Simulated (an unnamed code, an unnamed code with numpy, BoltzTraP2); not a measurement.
**What limits the mobility in CsH (invented, h-BN type)**

Aim: how strongly do carriers in CsH (invented, h-BN type) couple to the lattice, and what mobility can be expected? The cell was relaxed beforehand at this level; its volume lies 19.2 % under that of the starting entry.

Main program and level: unnamed code; DFT LDA, scalar-relativistic, plane waves, PAW.

## Step 1: Starting point

It takes space group P6_3/mmc (No. 194, hexagonal). Conventional cell: a = 5.093 Å, b = 5.093 Å, c = 6.080 Å, α = 90.00°, β = 90.00°, γ = 120.00°. Nearest to Cs lie 5 H at 2.94 to 3.04 Å. Nearest to H lie 5 Cs at 2.94 to 3.04 Å. Farther neighbours are not listed.

## Step 2: Tight relaxation

The runs that follow take small differences, which need a base closer to rest than an ordinary relaxation gives.

The input, input.yaml:

```yaml
crystal:
  lattice:
    - [5.093146403, -3.096e-07, 0.0]
    - [-2.5465729333, 4.410794325, 0.0]
    - [0.0, 0.0, 6.0802225475]
  atoms:
    - { symbol: Cs, position: [0.3333333333, 0.6666666667, 0.25] }
    - { symbol: Cs, position: [0.6666666667, 0.3333333333, 0.75] }
    - { symbol: H, position: [0.6666666667, 0.3333333333, 0.25] }
    - { symbol: H, position: [0.3333333333, 0.6666666667, 0.75] }
kpoints:
  mp_grid: { grid: [6, 6, 4] }
hamiltonian:
  xc: lda
scf:
  occupations: { method: fixed }
output:
  forces: true
  stress: true
  eigenvalues: true
relax:
  adjacent_minimum: "off"
  f_tol: 0.001
  max_steps: 60
  cell: { stress_tol: 0.01 }
```

On the command line:

```sh
$ dft run input.yaml --threads 2 --pin off --max-ram 5120MiB --backend cpu --events-out ev --progress --plain --runs-dir out
```

Numbers of over 12 decimals in the logs are rounded to 6 here.

Output:

```text
Engine: dft, aarch64-unknown-linux-gnu
Pseudopotentials: kind: paw
Pseudopotential: Cs, paw, valence charge 9, recommended cutoff 420 eV (normal), Cs.paw
Pseudopotential: H, paw, valence charge 1, recommended cutoff 420 eV (normal), H.paw
Functional definition: SPW92
  exchange = slater_x
  correlation = pw_c
Crystal: 4 atoms, lattice volume = 136.591 Å³
Basis set: ecut = 420 eV, 2691 PW (Γ)
[...]
cell:  # Å, volume = 136.6642 Å³
    - [5.094586, -3.097328910540257e-7, 0]
    - [-2.547293, 4.412041, 0]
    - [0, 0, 6.080040]
  atoms:
    - { symbol: Cs, position: [0.333333, 0.666667, 0.250000] }
    - { symbol: Cs, position: [0.666667, 0.333333, 0.750000] }
    - { symbol: H, position: [0.666667, 0.333333, 0.250000] }
    - { symbol: H, position: [0.333333, 0.666667, 0.750000] }
[key lines of the parts left out:]
SCF converged after 5 iterations
Free energy (F): -11041.651064 eV
Fermi energy:    2.710862 eV
P = ⅓ Tr σ = 0.0038 GPa (0.038 kbar)
```

It took 4.3 s on 2 threads of Arm Neoverse V1, shared host; peak memory 0.37 GiB.

Little changed from the start: no atom moved by 0.005 Å and no cell edge by 0.1 %.

This step gave:

- free energy: -11041.6511 eV
- pressure: 0.003793 GPa
- energy per atom: -2760.4128 eV
- volume per atom: 34.17 Å³
- VBM k: 0.3333, 0.3333, -0.5
- CBM k: 0, 0.3333, 0.25
- gap on the ground-state mesh: 2.558 eV
- direct gap on the ground-state mesh: 2.788 eV

## Step 3: Effective masses

Central differences along 13 directions give the curvature at each extremum. Two step lengths are used, which the caption names.

The input, input.yaml:

```yaml
crystal:
  lattice:
    - [5.0945864297, -3.097e-07, 0.0]
    - [-2.5472929466, 4.4120414248, 0.0]
    - [0.0, 0.0, 6.0800395164]
  atoms:
    - { symbol: Cs, position: [0.3333333333, 0.6666666667, 0.25] }
    - { symbol: Cs, position: [0.6666666667, 0.3333333333, 0.75] }
    - { symbol: H, position: [0.6666666667, 0.3333333333, 0.25] }
    - { symbol: H, position: [0.3333333333, 0.6666666667, 0.75] }
kpoints:
  mp_grid: { grid: [6, 6, 4] }
hamiltonian:
  xc: lda
scf:
  occupations: { method: gaussian, width: 0.01 }
  n_extra_bands: 10
output:
  eigenvalues: true
  eigenstates:
    kpoints:
      - [0.0, 0.337599246, 0.364091684]
      - [0.006486629, 0.334355932, 0.364091684]
      - [0.0, 0.343216831, 0.364091684]
      - [0.0, 0.337599246, 0.371833031]
      - [0.004586739, 0.339278109, 0.364091684]
      - [0.00458674, 0.331333643, 0.364091684]
      - [0.004586739, 0.335305876, 0.369565643]
      - [0.004586739, 0.335305876, 0.358617726]
      [... 98 more points cut here ...]
checkpoint:
  read: start.run
  write: ck
  compress: false
  write_wavefunctions: false
  write_every: 100000
```

Output:

```text
[...]
Crystal: 4 atoms, lattice volume = 136.664 Å³
Basis set: ecut = 420 eV, 2691 PW (Γ)
Bands: 20, of which v1, the nominal top of the filled ones, is band 10 counted from 1 (9 counted from 0)
Symmetry: 24 space group operations
[...]
k-points: 21 of 144
[...]
--- Band table (eV; the first three rows and the last of 21) ---
  k-point 0: bands = [... 6 lower, -5.0630, -4.8360, 1.0371, 1.5612, 6.6441, 6.9121, 6.9121, 7.8267, ... 6 higher]
  k-point 1: bands = [... 6 lower, -5.1095, -5.0351, 1.4133, 1.7734, 6.6221, 6.6221, 6.7407, 7.2694, ... 6 higher]
  k-point 2: bands = [... 6 lower, -5.2204, -5.2204, 1.9294, 1.9294, 6.6772, 6.6772, 6.6772, 6.6772, ... 6 higher]
  k-point 20: bands = [... 6 lower, -4.9140, -4.9140, 2.7109, 2.7109, 5.9655, 5.9655, 6.0971, 6.0971, ... 6 higher]
[key lines of the parts left out:]
SCF converged after 2 iterations
Free energy (F): -11041.651064 eV
Fermi energy:    3.989638 eV
```

It took 6.4 s on 2 threads; peak memory 0.39 GiB; 13 s of CPU time.

Numbers from this step:

```yaml
gap: 2.544 eV
least_direct_gap_at_the_extrema: 2.878 eV
```

Principal masses from central differences at 0.008 and 0.03 1/Å; none where several bands meet, where no mass tensor could be fitted or where the gap at the point is too small for a parabola. Band extrema:

```tsv
band	point	k1	k2	k3	valleys in the zone	degeneracy	E - E_VBM (eV)	direct gap there (eV)	m1 (m_e)	m2 (m_e)	m3 (m_e)	DOS mass of one valley (m_e)	conductivity mass (m_e)	non-parabolicity (1/eV)
conduction	(0,0.34,0.36)	0	0.3376	0.3641	12	1	2.544	2.878	0.804	2.24	6.82	2.31	1.63	-
valence	H	0.3333	0.3333	-0.5	2	2	0	3.255	-	-	-	-	-	-
```

The refined gap is 2.544 eV, 14 meV under the value on the ground-state mesh, which misses an extremum. Spin–orbit coupling is left out, and with these heavy atoms it can move the edges and change the masses.

## Step 4: Deformation potentials

Levels of different cells share no zero. Differences between bands need none; single edges are taken against the potential at the nuclei and a deep semicore band.

This step: DFT LDA, scalar-relativistic, plane waves, PAW (unnamed code with numpy post-processing).

Numbers from this step:

```
conduction volume potential             : 0.847 eV, from the deepest semicore band
valence volume potential                : -0.036 eV, from the deepest semicore band
longitudinal constants                  : 12.7, 12.7, 28.8 GPa, along x, y and z of the run's Cartesian frame, ions relaxed
modulus for uniform scaling (Voigt)     : 9.2 GPa
bulk modulus                            : 9.1 GPa
volume deformation potential of the gap : 0.883 eV, dE_gap/dlnV
pressure coefficient of the gap         : -85.8 meV/GPa
```

Central differences at +-0.005; hydro per unit volume strain; mean over a degenerate set; potential at the nuclei: smooth potential under a Gaussian of 0.2 Å, mean over atoms; neither reference gives absolute potentials. Deformation, by row:

```tsv
strain	band	point	kx (Å⁻¹)	ky (Å⁻¹)	kz (Å⁻¹)	dE/d(strain), from the electrostatic potential at the nuclei (eV)	the same from the deepest semicore band (eV)	lowest branch less the mean (eV)	highest branch less the mean (eV)
hydro	conduction	(0,0.34,0.36)	-0.416	0.24	-0.376	0.945	0.847	-	-
hydro	valence	H	-0.822	0	-0.517	0.062	-0.036	0	0
xx	conduction	(0,0.34,0.36)	-0.416	0.24	-0.376	0.233	0.245	-	-
xx	conduction	(0,0.34,0.36)	0	-0.481	-0.376	1.549	1.561	-	-
xx	valence	H	-0.822	0	-0.517	0.423	0.435	0	0
zz	conduction	(0,0.34,0.36)	-0.416	0.24	-0.376	1.495	1.178	-	-
zz	valence	H	-0.822	0	-0.517	-0.658	-0.974	0	0
```

One per cent more volume, by uniform scaling, moves the gap of 2.54 eV by +9 meV.

## Step 5: Linear response at Γ

Polar scattering is set by the two dielectric constants and the longitudinal optical modes, which linear response at the zone centre gives.

This step: DFT LDA, scalar-relativistic, plane waves, PAW (unnamed code).

input.yaml, the sections that differ from step 3:

```yaml
scf:
  occupations: { method: fixed }
output:
  eigenvalues: true
phonons:
  method: dfpt
  dielectric: true
  rigid_motions: translations
# crystal, kpoints, hamiltonian: as in step 3
# checkpoint: removed
```

Output:

```text
[...]
Crystal: 4 atoms, lattice volume = 136.664 Å³
Basis set: ecut = 420 eV, 2691 PW (Γ), exchange–correlation on 72×72×96 points (8 copies of the dense FFT grid, shifted against one another)
Bands: 14, of which v1, the nominal top of the filled ones, is band 10 counted from 1 (9 counted from 0)
[... 1 set-up line as in the run before ...]
k-points: 47 of 144 (irreducible under 2 space group operations, time reversal used)
[...]
optical modes at Γ + LO–TO along q̂ = [1.0000, 0.0000, 0.0000]:
      ω (cm⁻¹)  modes    IR ((D/Å)²/amu)
[...]
optical modes at Γ + LO–TO along q̂ = [0.0000, 1.0000, 0.0000]:
      ω (cm⁻¹)  modes    IR ((D/Å)²/amu)
[...]
optical modes at Γ + LO–TO along q̂ = [0.0000, 0.0000, 1.0000]:
      ω (cm⁻¹)  modes    IR ((D/Å)²/amu)
[...]
518.74      1             0.0000
        551.63      2             0.0000
        556.73      2            84.7977
        714.17      1            58.0109
[key lines of the parts left out:]
SCF converged after 8 iterations
Free energy (F): -11041.651064 eV
Fermi energy:    2.710859 eV
```

Elapsed: 55 s, on 2 threads; peak memory 0.74 GiB.

Numbers from this step:

* CBM k: 0.3333, 0, -0.25
* point group: 6/mmm

ε∞:

```
2.99 0.00 0.00
0.00 2.99 0.00
0.00 0.00 3.08
```

ε₀ (ions relaxed, fixed cell):

```
5.12 0.00 0.00
0.00 5.12 0.00
0.00 0.00 7.27
```

Born charge (rows field, columns displacement) (e), principal values of the symmetric part by kind of site:

```tsv
atom	atoms with these values	low	middle	high	mean
Cs1	2	0.96	0.96	1.12	1.01
H3	2	-1.12	-0.96	-0.96	-1.01
```

In full for Cs1:

```
0.96 0.00 0.00
0.00 0.96 0.00
0.00 0.00 1.12
```

Transverse modes. Infrared lines, with heights relative to the strongest:

```tsv
position (cm⁻¹)	label	IR intensity ((D/A)^2/amu), degenerate modes summed, relative
31	E2g	0.0
58	B1g	0.0
465	A2u	68
519	B1g	0.0
552	E2g	0.0
557	E1u	100
```

No LO-TO term; unit eigenvectors of the mass-weighted matrix. Modes at Γ, with each element's share of the kinetic energy:

```tsv
mode	frequency (cm⁻¹)	symmetry	Cs %	H %
1	0.0	-	99	1
2	0.0	-	99	1
3	0.0	-	99	1
4	30.9	E2g	99	1
5	30.9	E2g	99	1
6	58.5	B1g	100	0
7	464.7	A2u	1	99
8	518.7	B1g	0	100
9	551.6	E2g	1	99
10	551.6	E2g	1	99
11	556.7	E1u	1	99
12	556.7	E1u	1	99
```

Displacements in mode 4 (30.9 cm⁻¹), the largest set to 1:
```
Cs1  0.46  1.00  0.00
Cs2 -0.46 -1.00  0.00
H3   0.41  0.89  0.00
H4  -0.41 -0.89  0.00
```

Displacements in mode 7 (464.7 cm⁻¹), the largest set to 1:
```
Cs1  0.00  0.00 -0.01
Cs2  0.00  0.00 -0.01
H3   0.00  0.00  1.00
H4   0.00  0.00  1.00
```

The ions raise the dielectric constant from 3.02 to 5.84, as means over the axes. At Γ itself the modes leave out the LO-TO term; with it the longitudinal polar modes lie above their transverse partners.

## Step 6: Polaron and mobility models

The masses and dielectric data now enter closed formulas: Feynman's polaron for polar coupling.

This step: DFT LDA, scalar-relativistic, plane waves, PAW (unnamed code with numpy post-processing).

This step gave:

- Fröhlich estimate of the gap shift: -476 meV, zero-point, weak-coupling estimate

Isotropic Froehlich model, one effective LO mode; binding, v, w, mass and radius near 0 K, while the mobility takes v and w at 300 K. Polarons, by row:

```tsv
carrier	Froehlich alpha	alpha hw (meV)	Feynman binding energy (meV)	v	w	model mass v²/w² (band masses)	radius (Å)	Hellwarth mobility at 300 K (cm²/Vs)
electron	2.99	269	282	3.38	2.5	1.82	6.02	7.36
hole	2.3	207	214	3.25	2.62	1.54	9.08	15.9
```

Polar modes alone. Electron mobility, Hellwarth polaron against temperature:

```tsv
temperature (K)	electron mobility, Hellwarth polaron (cm²/Vs)
100	3030
150	135
200	30.5
300	7.36
400	3.77
500	2.57
700	1.71
```

Polar modes alone. The hole mobility, Hellwarth polaron by temperature:

```tsv
temperature (K)	hole mobility, Hellwarth polaron (cm²/Vs)
100	6500
150	290
200	65.5
300	15.9
400	8.14
500	5.54
700	3.63
```

Formulas: α = (e²/4πε₀ħ)(1/ε∞ − 1/ε₀)√(m/2ħω) with the density-of-states mass of one valley; Feynman's variational v and w at temperature (Ōsaka), with Hellwarth's mobility on the conductivity mass; acoustic rate ∝ D² kT g(E)/C; Brooks–Herring impurities; elastic rates added at each energy, and the polar term solved with its in-scattering on Rode's ladder of energies E ± ħω; hydrogenic level 13.6 eV · m/ε₀² on the conductivity mass.

The models took:

| Item | Value |
| --- | --- |
| masses from | DFT LDA, scalar-relativistic, plane waves, PAW  |
| coupling from | DFT LDA, scalar-relativistic, plane waves, PAW  |
| ε∞ | 3.018  |
| ε static | 5.839  |
| LO energy | 89.77 meV, effective (Hellwarth-Biaggio B) |
| longitudinal modulus | 18 GPa |
| potential reference | deepest semicore band  |
| electron DOS mass | 2.31 m_e, one valley and band |
| electron conductivity mass | 1.63 m_e |
| electron valleys or bands | 12  |
| hole DOS mass | 1.37 m_e, one valley and band |
| hole conductivity mass | 1.19 m_e |
| hole valleys or bands | 4  |

## Step 7: Summary of results

```yaml
electron_polaron: α = 2.99, binding 282 meV, Hellwarth mobility (polar modes) 7.36 cm²/Vs at 300 K
hole_polaron: α = 2.3, binding 214 meV, Hellwarth mobility (polar modes) 15.9 cm²/Vs at 300 K
froehlich_estimate_of_the_gap_shift: -476 meV, zero-point, weak-coupling estimate
```

In words: Both carriers couple with intermediate strength, and form large polarons of raised mass. No relaxation-time mobility is given for the electron: the model takes no shear part into its acoustic potential for this edge. No relaxation-time mobility is given for the hole: the acoustic potential that the model takes is near zero in the volume part and holds no shear part. The continuum model cannot tell whether a carrier traps itself on a few atoms, as holes do in many halides and oxides. The pressure coefficient in the table follows from the strain along each axis, since pressure strains this cell unevenly. The masses differ strongly by direction, which one averaged mobility hides. These are closed-form models on parabolic, isotropic bands, good for trends. They leave out intervalley, optical deformation and piezoelectric scattering, so where polar coupling is weak the mobilities can be several times too high, for holes up to ten times. Semilocal functionals usually give gaps that are too small, and light masses that are too light along with them. Spin–orbit coupling is left out, which can shift and split bands of the heavier elements. The structure was built on a prototype and is not known to exist; its stability against other structures was not tested. Below cubic symmetry pressure strains the axes unequally, so the pressure coefficient is built from the potentials along the axes and differs from −a/B.

[Launcher and loader lines and one remark on files are left out of these logs.]

[Logs are printed without paths, hosts, clocks, repeated set-up lines and the standing remarks that a program may print on its own settings, such as how far it seeks lower states.]

[Hosts, paths, dates, database ids (printed as entryN), source tags and the programs' standing remarks are cut or masked in the printed files.]
